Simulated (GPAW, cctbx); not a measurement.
# How far are the atoms of YPt3 from free atoms?

Aim: compute the bonding part of the density of YPt3, find which reflections carry it, and see how it biases an ordinary refinement.

The structure was built from the Cu3Au structure type, with a starting volume within about 10 % of a database entry's, and then relaxed; it need not be the stable form. All numbers below are calculated.

**1. Relax the structure**

The density hangs on the geometry, so cell and atoms are relaxed first, with the symmetry held. The cutoff is set higher than for the density because stress converges slowly with plane waves.

Settings: GPAW 26.7.0, PBE, 570 eV, 5×5×5 k-points, Fermi–Dirac width 0.1 eV, BFGS to 0.03 eV/Å.

```text
cell
1.0
     4.134184993    0.000000000    0.000000000
     0.000000000    4.134184993    0.000000000
     0.000000000    0.000000000    4.134184993
Y Pt
1 3
Direct
0.000000000 0.000000000 0.000000000
0.000000000 0.500000000 0.500000000
0.500000000 0.000000000 0.500000000
0.500000000 0.500000000 0.000000000
```

```console
$ OMP_NUM_THREADS=1 mpirun -n 4 gpaw python run.py > gpaw.log
```

```text
BFGS:    0      -28.056556        0.176753
BFGS:    1      -28.057720        0.142901
BFGS:    2      -28.059726        0.002884
cell  4.1206 4.1206 4.1206  90.00 90.00 90.00
volume 69.964 A^3, largest force 0.000 eV/A, largest stress 0.03 GPa
```

After 2 steps the volume has changed by -1.0 % and the energy by -0.003 eV; the largest stress left is 0.03 GPa. It took 30 s on 4 cores of Arm Neoverse N1 (shared host), peak memory 0.74 GiB.

Relaxed structure: Pm-3m (no. 221), a = 4.1206 Å, b = 4.1206 Å, c = 4.1206 Å, α = 90.00°, β = 90.00°, γ = 90.00°.

```
atom  mult.  x    y    z
 Pt1      3  0  1/2  1/2
  Y1      1  0    0    0
```

**2. Density and charge transfer**

X-rays see the whole electron density, so the PAW density is rebuilt with its core regions. Subtracting spherical free atoms from the same code cancels the cores and leaves the deformation density Δρ, the part due to bonding.

Settings: PBE, 450 eV, 6×6×6 k-points, Fermi–Dirac width 0.1 eV; primitive cell of 4 atoms.

```console
$ OMP_NUM_THREADS=1 mpirun -n 4 gpaw python run.py > gpaw.log
```

```text
|iter:   1|       0s |  -30.456380 | +0.21 |       |
|iter:   2|       1s |  -29.609965 | -1.85 | -1.07 |
|iter:   3|       2s |  -27.984726 | -1.31 | -1.16 |
...
|iter:   8|       8s |  -27.942434c| -5.65 | -3.74 |
|iter:   9|       9s |  -27.942441c| -6.35 | -4.29c|
|iter:  10|      10s |  -27.942442c| -8.03c| -5.09c|
```

```text
grid (42, 42, 42)  electrons 273.000  moved by bonding 1.001 e
deformation density beyond 0.5 A of the nuclei: max 0.142, min -0.235 e/A^3
atom        x       y       z   Voronoi charge  moment
Pt1    0.0000  0.5000  0.5000     -0.012       0.00
Pt2    0.5000  0.0000  0.5000     -0.012       0.00
Pt3    0.5000  0.5000  0.0000     -0.012       0.00
Y 4    0.0000  0.0000  0.0000      0.036       0.00
mean inner potential of superposed free atoms 30.530 V
total magnetic moment 0.000 muB
```

Deformation density in a plane through the shortest contact of the Pt atom at the origin, in 0.01 e/Å³ (clipped at ±99); x from -1.6 to 4.5 Å, y from 2.4 down to -2.4 Å:

```text
  3   3  -1  -8 -18   4  -3   2   2  -3   4 -18  -8  -1   3   3
  2   2   1  -2  -7  -4  -1   1   1  -1  -4  -7  -2   1   2   2
  1   1   3   4   3   2   1   1   1   1   2   3   4   3   1   1
  1   1   2   3   1   1   1   1   1   1   1   1   3   2   1   1
  2   2   1  -3 -11  -4  -2   1   1  -2  -4 -11  -3   1   2   2
  4   3  -3  -9   .   9  -4   2   2  -4   9   .  -9  -3   3   4
  3   1 -12   .   .   .  -9   3   3  -9   .   .   . -12   1   3
  2   1  -4  14   .  -9  -2   3   3  -2  -9   .  14  -4   1   2
  1   1  -2  -4 -11  -2   1   2   2   1  -2 -11  -4  -2   1   1
  1   1   1   1   1   3   2   1   1   2   3   1   1   1   1   1
  1   1   1   2   3   4   2   1   1   2   4   3   2   1   1   1
  1   1  -1  -4  -7  -1   2   2   2   2  -1  -7  -4  -1   1   1
  2   1  -3   5 -22  -5  -1   3   3  -1  -5 -22   5  -3   1   2
```

Atoms in or within 0.15 Å of the plane: Pt (0.0, 0.0), Pt (2.9, 0.0) Å. Dots mark points within about 0.45 Å of a nucleus; large values next to them are atomic features.

Pt gains most (-0.01 e) and Y loses most (+0.04 e), as electronegativity suggests. Along the shortest contact from the Pt atom at the map's origin, Pt–Pt at 2.91 Å, Δρ is +0.04 e/Å³ at the midpoint: little piles up between the atoms, as is usual in a metallic crystal, which this run finds. At the midpoints of other shortest contacts it is +0.02 (Pt–Y, 2.91 Å) e/Å³. Point values carry grid noise of about 0.01 e/Å³. The run needed 10 iterations, 21 s.

**3. Structure factors**

The Fourier components of Δρ, added to those of the free atoms, give the static X-ray structure factors; the Mott–Bethe relation turns them into the Fourier components V of the potential that fast electrons feel.

```text
static structure factors of the conventional cell: F in electrons, V (Mott-Bethe) in volts
   h  k  l      d  |F| table  |F| free   |F| DFT   change   |V| free  |V| DFT  change %
   0  1  0  4.1206    38.310    38.196    38.057   -0.139     0.895    1.049     17.3
   0  1  1  2.9137    36.691    36.644    36.601   -0.042     1.310    1.334      1.8
   1  1  1  2.3790   226.586   226.448   225.924   -0.524    17.261   17.455      1.1
   0  2  0  2.0603   217.498   217.331   216.824   -0.507    15.481   15.622      0.9
   0  2  1  1.8428    33.087    33.026    32.955   -0.071     1.329    1.345      1.2
   1  2  1  1.6822    32.213    32.129    31.948   -0.181     1.274    1.307      2.6
   0  2  2  1.4569   191.658   191.488   191.460   -0.028    11.334   11.338      0.0
   1  2  2  1.3735    30.012    29.926    29.893   -0.033     1.121    1.126      0.4
   0  3  0  1.3735    30.012    29.926    29.800   -0.126     1.121    1.137      1.4
   0  3  1  1.3030    29.374    29.304    29.362    0.058     1.079    1.072     -0.6
   1  3  1  1.2424   178.255   178.198   178.280    0.082     9.587    9.578     -0.1
   2  2  2  1.1895   174.486   174.462   174.528    0.066     9.134    9.128     -0.1
   0  3  2  1.1428    27.682    27.667    27.713    0.046     0.970    0.966     -0.4
   1  3  2  1.1013    27.182    27.184    27.258    0.074     0.939    0.933     -0.6
```

The largest X-ray change is -0.52 e on 111, 0.2 % of |F|. For electrons V goes as (Z − F)/g², so a change of F counts against Z − F, which is small at low angle and wherever the atoms' terms cancel: |V| of 010 moves by +17.3 % (0.90 to 1.05 V) against -0.4 % in |F|. The tabulated Hartree–Fock atoms differ from the free DFT atoms by up to 0.17 e, so the choice of reference atom matters too.

**4. The functional ladder**

The same geometry is run with other functionals, to see whether the bonding signal is larger than the spread between approximations. Free atoms are LDA for LDA and PBE otherwise. Any other changed setting is in the row's label.

```
   run  ΔF 111 (e)  ΔF 020 (e)  ΔF 121 (e)  q(Pt) (e)  moved (e)  time
   PBE      -0.524      -0.507      -0.181     -0.012      1.001  21 s
   LDA      -0.522      -0.513      -0.180     -0.014      0.982  19 s
revPBE      -0.511      -0.495      -0.181     -0.014      0.996  20 s
```

At the base's settings ΔF(111) spans -0.524 to -0.511 e, a spread of 2 % of the PBE value; over the three listed reflections the spread is at most 4 %, so sign and size hold across the functionals. Times are from shared hosts.

**5. What a spherical-atom refinement makes of it**

Routine crystallography fits spherical atoms. To see the bias, intensities are simulated from tabulated atoms plus the DFT change ΔF, so that bonding alone can misfit (3190 reflections of the full sphere, merged to the counts below, to 0.45 Å, 1 % proportional noise plus counting noise, assumed isotropic U as listed, Δρ smeared by the mean U) and refined with cctbx over different ranges.

```
                    range  data      R1  GooF  U Pt1 (true 0.004)  U Y1 (true 0.0053)  largest shift (Å)  Δρ max, min (e/Å³)
                 all data   113  0.0024  1.05              0.0040              0.0053             0.0000         0.34, -0.37
 low resolution, d > 0.84    24  0.0023  1.16              0.0039              0.0052             0.0000         0.14, -0.16
     high order, d < 0.75    80  0.0024  0.99              0.0040              0.0053             0.0000         0.26, -0.39
occupancies free, d > 0.7    38  0.0026  1.28              0.0040              0.0054             0.0000         0.25, -0.23
```

With all data GooF is 1.05, so at this noise the bonding hardly shows; the top residual peak, near noise level, lies 1.68 Å from Pt and 1.68 Å from Pt, between them. No U is off by more than 3 s.u. at low resolution. Symmetry fixes every coordinate, so the shifts are zero by construction. With Pt1 held at 1 and the scale free, the other occupancies refine to Y1 1.002(0.003), within three s.u. of full.

**6. Answer**

Bonding moves 1.00 e in the primitive cell of YPt3 and changes the structure factors of the conventional cell in the table above by at most 0.52 e (111, 0.2 %), and among reflections above 2 % of the strongest by up to 0.6 % (121). The shortest bond, Pt–Pt, has Δρ = +0.04 e/Å³ at its midpoint, with no localised bond charge. At the base's settings ΔF(111) spans -0.524 to -0.511 e, a spread of 2 % of the PBE value; over the three listed reflections the spread is at most 4 %, so sign and size hold across the functionals. With all data GooF is 1.05, so at this noise the bonding hardly shows. Limits: static density, frozen cores, no spin–orbit coupling.

[Outputs are excerpts: Python notices, other lines and further rows are left out; steps that failed or that the build refused (PBEsol, TPSS) are not shown.]

[Logs are printed without paths, hosts, clocks, repeated set-up lines and the standing remarks that a program may print on its own settings, such as how far it seeks lower states.]
